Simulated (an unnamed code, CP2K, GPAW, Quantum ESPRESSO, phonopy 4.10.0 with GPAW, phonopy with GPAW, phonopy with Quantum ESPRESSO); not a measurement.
# KZr3 (Fm-3m): zone-centre modes from displaced atoms, part 2 of 2

Wanted: relaxed cell and Γ modes of KZr3 (Fm-3m), from more than one program.

Quantum ESPRESSO 7.5; DFT PBEsol, scalar-relativistic, plane waves, PseudoDojo norm-conserving pseudopotentials (first level; the others are named where they enter).

So far. Step 4 (Displaced cells, Quantum ESPRESSO PBEsol (own cell)): The largest force components lie between 0.015 and 0.028 eV/Å. Step 5 (Force constants by phonopy, Quantum ESPRESSO PBEsol …): The lowest optical mode at Γ lies at 46 cm⁻¹.

The structure was built from a prototype and need not be the compound's stable phase.

### Step 7. Displaced cells, GPAW LDA (own cell)

Level of this step: DFT LDA, scalar-relativistic, plane waves, GPAW PAW setups (GPAW).

The input, forces.py:

```python
import os
import numpy as np
from ase.io import read, write
from gpaw import GPAW, PW, FermiDirac
from glob import glob
from ase.parallel import parprint, world

def calculator(label):
    return GPAW(mode=PW(500), xc='LDA', kpts={'size': (10, 10, 10), 'gamma': True}, occupations=FermiDirac(0.1),
                convergence={'forces': 1e-4, 'density': 1e-7}, maxiter=200, txt=label + '.txt')

forces = []
for name in sorted(glob('POSCAR-*')):
    atoms = read(name, format='vasp')
    atoms.calc = calculator(name.replace('POSCAR', 'disp'))
    forces.append(atoms.get_forces())
    parprint(name, 'energy', round(atoms.get_potential_energy(), 6), 'eV  largest force', round(float(abs(forces[-1]).max()), 5), 'eV/A', flush=True)
if world.rank == 0:
    np.save('forces.npy', np.array(forces))
```

The input, POSCAR:

```
K  Zr
 1.0000000000000000
    -3.6105212999999998    0.0000000000000000    3.6105213000000003
     0.0000000000000000    3.6105212999999989    3.6105213000000025
    -3.6105212999999998    3.6105212999999976    0.0000000000000000
 K   Zr 
   1   3
Direct
  0.0000000000000000  0.0000000000000000  0.0000000000000000
  0.5000000000000000  0.4999999999999999  0.5000000000000000
  0.7500000000000001  0.7500000000000000  0.7499999999999999
  0.2500000000000000  0.2500000000000000  0.2500000000000000
```

The input, displace.py:

```python
import phonopy
from phonopy.interface.calculator import read_crystal_structure, write_supercells_with_displacements

cell, info = read_crystal_structure('POSCAR', interface_mode='vasp')
ph = phonopy.Phonopy(cell, supercell_matrix=[1, 1, 1], primitive_matrix='P')
ph.generate_displacements(distance=0.01)
write_supercells_with_displacements('vasp', ph.supercell, ph.supercells_with_displacements)
ph.save('phonopy_disp.yaml')
print(len(ph.supercells_with_displacements), 'displaced supercells of', len(ph.supercell), 'atoms')
```

Command:

```sh
$ python displace.py
$ mpirun -n 4 gpaw python forces.py
```

The log of the run:

```text
POSCAR-001 energy -22.204258 eV  largest force 0.0252 eV/A
POSCAR-002 energy -22.20423 eV  largest force 0.02919 eV/A
POSCAR-003 energy -22.204332 eV  largest force 0.01567 eV/A
```

Numbers from this step:

```
net force left over, by displaced cell : 0, 0, 0 eV/Å
```

The largest force components lie between 0.016 and 0.029 eV/Å.

### Step 8. From forces to phonons, GPAW LDA (own cell)

The input, phonons.py:

```python
import numpy as np
import phonopy

ph = phonopy.load('phonopy_disp.yaml', produce_fc=False, is_nac=False)
f = np.load('forces.npy')
ph.forces = f - f.mean(axis=1, keepdims=True)
ph.produce_force_constants()
ph.symmetrize_force_constants()
ph.run_qpoints([[0, 0, 0]])
print('THz', np.round(ph.qpoints.frequencies[0], 3))
ph.set_irreps([0, 0, 0], degeneracy_tolerance=0.05)
ph.show_irreps()
```

Command:

```sh
$ python phonons.py
```

The log of the run:

```text
THz [-0.    -0.    -0.     1.478  1.478  1.478  3.878  3.878  3.878  5.29
  5.29   5.29 ]

-------------------------------
  Irreducible representations
-------------------------------
q-point: [0. 0. 0.]
Point group: m-3m
Point group at q-point: m-3m

Original rotation matrices:

     1         2         3         4         5         6
 --------  --------  --------  --------  --------  --------
  1  0  0  -1  0  0   1  1  1  -1 -1 -1   0  1  0   0 -1  0
  0  1  0   0 -1  0   0  0 -1   0  0  1   1  0  0  -1  0  0
  0  0  1   0  0 -1  -1  0  0   1  0  0  -1 -1 -1   1  1  1

     7         8         9        10        11        12
 --------  --------  --------  --------  --------  --------
  0  0 -1   0  0  1   0  0  1   0  0 -1  -1  0  0   1  0  0
  1  1  1  -1 -1 -1  -1 -1 -1   1  1  1   0 -1  0   0  1  0
  0 -1  0   0  1  0   1  0  0  -1  0  0   1  1  1  -1 -1 -1

    13        14        15        16        17        18
 --------  --------  --------  --------  --------  --------
 -1 -1 -1   1  1  1   0 -1  0   0  1  0   0  0  1   0  0 -1
  0  0  1   0  0 -1  -1  0  0   1  0  0   0  1  0   0 -1  0
  0  1  0   0 -1  0   0  0 -1   0  0  1  -1 -1 -1   1  1  1

    19        20        21        22        23        24
 --------  --------  --------  --------  --------  --------
 -1  0  0   1  0  0  -1 -1 -1   1  1  1   0 -1  0   0  1  0
  0  0 -1   0  0  1   1  0  0  -1  0  0   1  1  1  -1 -1 -1
  0 -1  0   0  1  0   0  0  1   0  0 -1  -1  0  0   1  0  0

    25        26        27        28        29        30
 --------  --------  --------  --------  --------  --------
  1  0  0  -1  0  0   1  1  1  -1 -1 -1   0  1  0   0 -1  0
 -1 -1 -1   1  1  1   0 -1  0   0  1  0   0  0  1   0  0 -1
  0  1  0   0 -1  0   0  0 -1   0  0  1   1  0  0  -1  0  0

    31        32        33        34        35        36
 --------  --------  --------  --------  --------  --------
  0  0 -1   0  0  1  -1 -1 -1   1  1  1   0 -1  0   0  1  0
[...]
37        38        39        40        41        42
 --------  --------  --------  --------  --------  --------
[...]
43        44        45        46        47        48
 --------  --------  --------  --------  --------  --------
[...]
Transformation matrix:

-0.500  0.000 -0.500
 0.000  0.500  0.500
 0.500  0.500 -0.000

Rotation matrices after transformation matrix:

     E         i        C4        S4       C4^2       sgh
 --------  --------  --------  --------  --------  --------
[...]
C4        S4       C4^2       sgh       C2        sgd
 --------  --------  --------  --------  --------  --------
[...]
C4^2       sgh       C2        sgd       C3        S6
 --------  --------  --------  --------  --------  --------
[...]
C2        sgd       C3        S6        C4        S4
 --------  --------  --------  --------  --------  --------
[...]
C3        S6        C2        sgd       C3        S6
 --------  --------  --------  --------  --------  --------
[...]
C4        S4        C3        S6        C4        S4
 --------  --------  --------  --------  --------  --------
[...]
0  1  0   0 -1  0   0  0  1   0  0 -1   0  0  1   0  0 -1
  1  0  0  -1  0  0   1  0  0  -1  0  0   0 -1  0   0  1  0

    C3        S6        C2        sgd       C3        S6
 --------  --------  --------  --------  --------  --------
  0 -1  0   0  1  0  -1  0  0   1  0  0   0 -1  0   0  1  0
  0  0  1   0  0 -1   0  0  1   0  0 -1   0  0 -1   0  0  1
 -1  0  0   1  0  0   0  1  0   0 -1  0   1  0  0  -1  0  0

    C2        sgd       C3        S6        C4        S4
 --------  --------  --------  --------  --------  --------
 -1  0  0   1  0  0   0  1  0   0 -1  0   1  0  0  -1  0  0
  0  0 -1   0  0  1   0  0 -1   0  0  1   0  0 -1   0  0  1
  0 -1  0   0  1  0  -1  0  0   1  0  0   0  1  0   0 -1  0

Character table:

  1 (  -0.000): T1u
    ( 3,   0.0) ( 3, 180.0) ( 1,   0.0) ( 1, 180.0) ( 1, 180.0) ( 1,   0.0)
    ( 1,   0.0) ( 1, 180.0) ( 1, 180.0) ( 1,   0.0) ( 1, 180.0) ( 1,   0.0)
    ( 1, 180.0) ( 1,   0.0) ( 1, 180.0) ( 1,   0.0) ( 0,   0.0) ( 0,   0.0)
    ( 1, 180.0) ( 1,   0.0) ( 0,   0.0) ( 0,   0.0) ( 1,   0.0) ( 1, 180.0)
    ( 0,   0.0) ( 0,   0.0) ( 1, 180.0) ( 1,   0.0) ( 0,   0.0) ( 0,   0.0)
    ( 1,   0.0) ( 1, 180.0) ( 0,   0.0) ( 0,   0.0) ( 1,   0.0) ( 1, 180.0)
    ( 0,   0.0) ( 0,   0.0) ( 1, 180.0) ( 1,   0.0) ( 0,   0.0) ( 0,   0.0)
    ( 1, 180.0) ( 1,   0.0) ( 0,   0.0) ( 0,   0.0) ( 1,   0.0) ( 1, 180.0)

  4 (   1.478): T2g
    ( 3,   0.0) ( 3,   0.0) ( 1, 180.0) ( 1, 180.0) ( 1, 180.0) ( 1, 180.0)
    ( 1, 180.0) ( 1, 180.0) ( 1, 180.0) ( 1, 180.0) ( 1,   0.0) ( 1,   0.0)
    ( 1, 180.0) ( 1, 180.0) ( 1,   0.0) ( 1,   0.0) ( 0,   0.0) ( 0,   0.0)
    ( 1,   0.0) ( 1,   0.0) ( 0,   0.0) ( 0,   0.0) ( 1, 180.0) ( 1, 180.0)
    ( 0,   0.0) ( 0,   0.0) ( 1,   0.0) ( 1,   0.0) ( 0,   0.0) ( 0,   0.0)
    ( 1, 180.0) ( 1, 180.0) ( 0,   0.0) ( 0,   0.0) ( 1, 180.0) ( 1, 180.0)
    ( 0,   0.0) ( 0,   0.0) ( 1,   0.0) ( 1,   0.0) ( 0,   0.0) ( 0,   0.0)
    ( 1,   0.0) ( 1,   0.0) ( 0,   0.0) ( 0,   0.0) ( 1, 180.0) ( 1, 180.0)

  7 (   3.878): T1u
[...]
10 (   5.290): T1u
    ( 3,   0.0) ( 3, 180.0) ( 1,   0.0) ( 1, 180.0) ( 1, 180.0) ( 1,   0.0)
    ( 1,   0.0) ( 1, 180.0) ( 1, 180.0) ( 1,   0.0) ( 1, 180.0) ( 1,   0.0)
    ( 1, 180.0) ( 1,   0.0) ( 1, 180.0) ( 1,   0.0) ( 0,   0.0) ( 0,   0.0)
    ( 1, 180.0) ( 1,   0.0) ( 0,   0.0) ( 0,   0.0) ( 1,   0.0) ( 1, 180.0)
    ( 0,   0.0) ( 0,   0.0) ( 1, 180.0) ( 1,   0.0) ( 0,   0.0) ( 0,   0.0)
    ( 1,   0.0) ( 1, 180.0) ( 0,   0.0) ( 0,   0.0) ( 1,   0.0) ( 1, 180.0)
    ( 0,   0.0) ( 0,   0.0) ( 1, 180.0) ( 1,   0.0) ( 0,   0.0) ( 0,   0.0)
    ( 1, 180.0) ( 1,   0.0) ( 0,   0.0) ( 0,   0.0) ( 1,   0.0) ( 1, 180.0)
```

Numbers from this step:

* highest optical zone-centre mode (no LO-TO term): 176.5 cm⁻¹
* lowest optical zone-centre mode: 49.3 cm⁻¹

No LO-TO term; unit eigenvectors of the mass-weighted matrix. Modes at Γ, with each element's share of the kinetic energy:

```
mode  frequency (cm⁻¹)  symmetry  K %  Zr %
   1               0.0       T1u   12    88
   2               0.0       T1u   13    87
   3               0.0       T1u   12    88
   4              49.3       T2g    0   100
   5              49.3       T2g    0   100
   6              49.3       T2g    0   100
   7             129.3       T1u   17    83
   8             129.3       T1u   17    83
   9             129.3       T1u   17    83
  10             176.5       T1u   70    30
  11             176.5       T1u   70    30
  12             176.5       T1u   70    30
```

The highest optical mode goes from 178.2 cm⁻¹ in the first level to 176.5 cm⁻¹, in a cell 4.5 % smaller.

### Step 9. The two compared: Quantum ESPRESSO PBEsol PseudoDojo 66 (own cell) and GPAW LDA 500 (own cell)

Modes are matched by rank at each shared wavevector, so modes of unlike symmetry can be paired where their order differs.

Numbers from this step:

```
root-mean-square difference : 2.35 cm⁻¹
largest difference          : 2.85 cm⁻¹
```

Mode numbers are those of the first run; the acoustic modes at Γ are left out. Frequencies side by side, by row:

```
q (reciprocal lattice)  mode  Quantum ESPRESSO PBEsol PseudoDojo 66 (own cell) (cm⁻¹)  GPAW LDA 500 (own cell) (cm⁻¹)
                 0 0 0     4                                                    46.45                            49.3
                 0 0 0     5                                                    46.45                            49.3
                 0 0 0     6                                                    46.45                            49.3
                 0 0 0     7                                                      127                           129.3
                 0 0 0     8                                                      127                           129.3
                 0 0 0     9                                                      127                           129.3
                 0 0 0    10                                                    178.2                           176.5
                 0 0 0    11                                                    178.2                           176.5
                 0 0 0    12                                                    178.2                           176.5
```

The largest difference on the solved modes is 2.9 cm⁻¹, 1.6 % of the first level's highest frequency.

### Step 10. Displaced cells, GPAW LDA dzp

Atomic orbitals (dzp) on a grid make a smaller and less complete basis than plane waves.

This step: DFT LDA, scalar-relativistic, numerical atomic orbitals (dzp), GPAW PAW setups (GPAW 26.7.0).

Changes to forces.py since step 7:

```diff
@@ -3,3 +3,3 @@
 from ase.io import read, write
-from gpaw import GPAW, PW, FermiDirac
+from gpaw import GPAW, FermiDirac
 from glob import glob
@@ -8,4 +8,4 @@
 def calculator(label):
-    return GPAW(mode=PW(500), xc='LDA', kpts={'size': (10, 10, 10), 'gamma': True}, occupations=FermiDirac(0.1),
-                convergence={'forces': 1e-4, 'density': 1e-7}, maxiter=200, txt=label + '.txt')
+    return GPAW(mode='lcao', basis='dzp', h=0.14, xc='LDA', kpts={'size': (10, 10, 10), 'gamma': True},
+                occupations=FermiDirac(0.1), convergence={'density': 1e-7}, maxiter=200, txt=label + '.txt')
```

The input, POSCAR:

```
K  Zr
 1.0000000000000000
    -3.6661432999999977    0.0000000000000000    3.6661432999999977
     0.0000000000000000    3.6661432999999990    3.6661432999999977
    -3.6661432999999986    3.6661432999999999    0.0000000000000000
 K   Zr 
   1   3
Direct
 -0.0000000000000000  0.0000000000000000 -0.0000000000000000
  0.4999999999999999  0.5000000000000000  0.5000000000000000
  0.7499999999999999  0.7500000000000000  0.7500000000000000
  0.2500000000000000  0.2500000000000000  0.2500000000000000
```

displace.py is that of step 7.

Command:

```sh
$ python displace.py
$ mpirun -n 4 gpaw python forces.py
```

The log of the run:

```text

```

The run was cut off at its time limit.

The time allotted to this level ran out, so this level gives no phonons.

### Step 11. Displaced cells, CP2K GFN1-xTB

Extended tight binding keeps a minimal basis and fitted matrix elements, to save cost against DFT; its parameters were fitted to molecules.

This step: GFN1-xTB tight binding, periodic (CP2K 2026.2).

The input, forces.py:

```python
import os
import numpy as np
from ase.io import read, write
from ase.calculators.cp2k import CP2K
from glob import glob

INP = '''&FORCE_EVAL
 &DFT
  &QS
   METHOD xTB
   EPS_DEFAULT 1E-12
   &XTB
    GFN_TYPE 1
    DO_EWALD T
    CHECK_ATOMIC_CHARGES F
   &END
  &END
  &POISSON
   &EWALD
    EWALD_TYPE SPME
    ALPHA 1.0
    GMAX 75
   &END
  &END
  &KPOINTS
   SCHEME MONKHORST-PACK 10 10 10
   GAMMA_CENTERED T
  &END
  &SCF
   EPS_SCF 1E-6
   SCF_GUESS ATOMIC
   ADDED_MOS 8
   &DIAGONALIZATION
   &END
   &MIXING
    METHOD BROYDEN_MIXING
    ALPHA 0.2
    NBUFFER 10
   &END
   &SMEAR
    METHOD FERMI_DIRAC
    ELECTRONIC_TEMPERATURE 1160
   &END
  &END
 &END
&END'''

def calculator(label):
    return CP2K(command='mpirun -n 4 cp2k.psmp -s', label=label, xc=None, basis_set=None, basis_set_file=None, potential_file=None,
                pseudo_potential=None, cutoff=None, max_scf=200, poisson_solver=None, stress_tensor=False, print_level='MEDIUM', inp=INP)

forces = []
for name in sorted(glob('POSCAR-*')):
    atoms = read(name, format='vasp')
    atoms.calc = calculator(name.replace('POSCAR', 'disp'))
    forces.append(atoms.get_forces())
    print(name, 'energy', round(atoms.get_potential_energy(), 6), 'eV  largest force', round(float(abs(forces[-1]).max()), 5), 'eV/A', flush=True)
    atoms.calc.close()
np.save('forces.npy', np.array(forces))
```

POSCAR is that of step 10.

Changes to displace.py since step 10:

```diff
@@ -5,3 +5,3 @@
 ph = phonopy.Phonopy(cell, supercell_matrix=[1, 1, 1], primitive_matrix='P')
-ph.generate_displacements(distance=0.01)
+ph.generate_displacements(distance=0.03)
 write_supercells_with_displacements('vasp', ph.supercell, ph.supercells_with_displacements)
```

Command:

```sh
$ python displace.py
$ python forces.py
```

The log of the run:

```text
Proc: [[46896,1],0]
  Errorcode: 1

NOTE: invoking MPI_ABORT causes Open MPI to kill all MPI processes.
You may or may not see output from other processes, depending on
exactly when Open MPI kills them.

"abort". This may have caused other processes in the application to be
terminated by signals sent by prterun (as reported here).
AssertionError
```

The run stopped without converging: “AssertionError SCF run NOT converged”.

The self-consistent cycle didn't settle within its iterations, so this level gives no phonons.

### Step 12. All levels side by side

Results are set side by side.

Optical modes at the zone centre, no LO-TO term. Levels:

```
                                           level  volume (Å³/atom)  highest (cm⁻¹)  median (cm⁻¹)  lowest optical (cm⁻¹)  imaginary modes
Quantum ESPRESSO PBEsol PseudoDojo 66 (own cell)             24.64           178.2            127                   46.5                0
                         GPAW LDA 500 (own cell)             23.53           176.5          129.3                   49.3                0
```

The highest mode spans 176.5 to 178.2 cm⁻¹ over the rows.

### Step 13. Summary of results

```
space group after relaxation                                                      : Fm-3m
highest and lowest optical mode, Quantum ESPRESSO PBEsol PseudoDojo 66 (own cell) : 178 and 46 cm⁻¹
highest and lowest optical mode, GPAW LDA 500 (own cell)                          : 176 and 49 cm⁻¹
highest optical zone-centre mode (no LO-TO term) (first level)                    : 178.2 cm⁻¹
```

With Quantum ESPRESSO PBEsol the optical modes of KZr3 at the zone centre run from 46 to 178 cm⁻¹, so it is stable at Γ. Each in its own relaxed cell, GPAW LDA 500 misses Quantum ESPRESSO PBEsol PseudoDojo 66 by 1.3 % of its highest frequency (root mean square). The cell of GPAW LDA 500 differs by 4.5 % in volume, so its closeness in frequency holds a cancellation. Where modes are paired by rank, a crossing of modes can hide larger changes than these shares show. No phonons were obtained from GPAW LDA dzp and CP2K GFN1-xTB. No row of the table has an imaginary mode at the zone centre; other wavevectors were not solved. Fitted and semiempirical models are trusted only near the systems that they were fitted to. These are harmonic frequencies at zero temperature: anharmonic shifts and linewidths and thermal expansion are left out. In a metal the frequencies hang on the k mesh and the smearing, most of all near Kohn anomalies. The runs are without spin polarisation, although the cell has an odd electron count or an open d or f shell, so a magnetic state was not tested. The unnamed code's run uses PAW files made for PBE under another functional. The structure is a hypothetical one, built on a prototype. The electrons are smeared by 0.1 eV in the forces, which acts like an electron temperature; in a metal or semimetal, modes can move by several per cent with it and with the k mesh.

[Host names and launcher messages were left out of these logs when they were recorded.]

[Logs are printed without paths, hosts, clocks, repeated set-up lines and the standing remarks that a program may print on its own settings, such as how far it seeks lower states.]

[Hosts, paths, dates, database ids (printed as entryN), source tags and the programs' standing remarks are cut or masked in the printed files.]
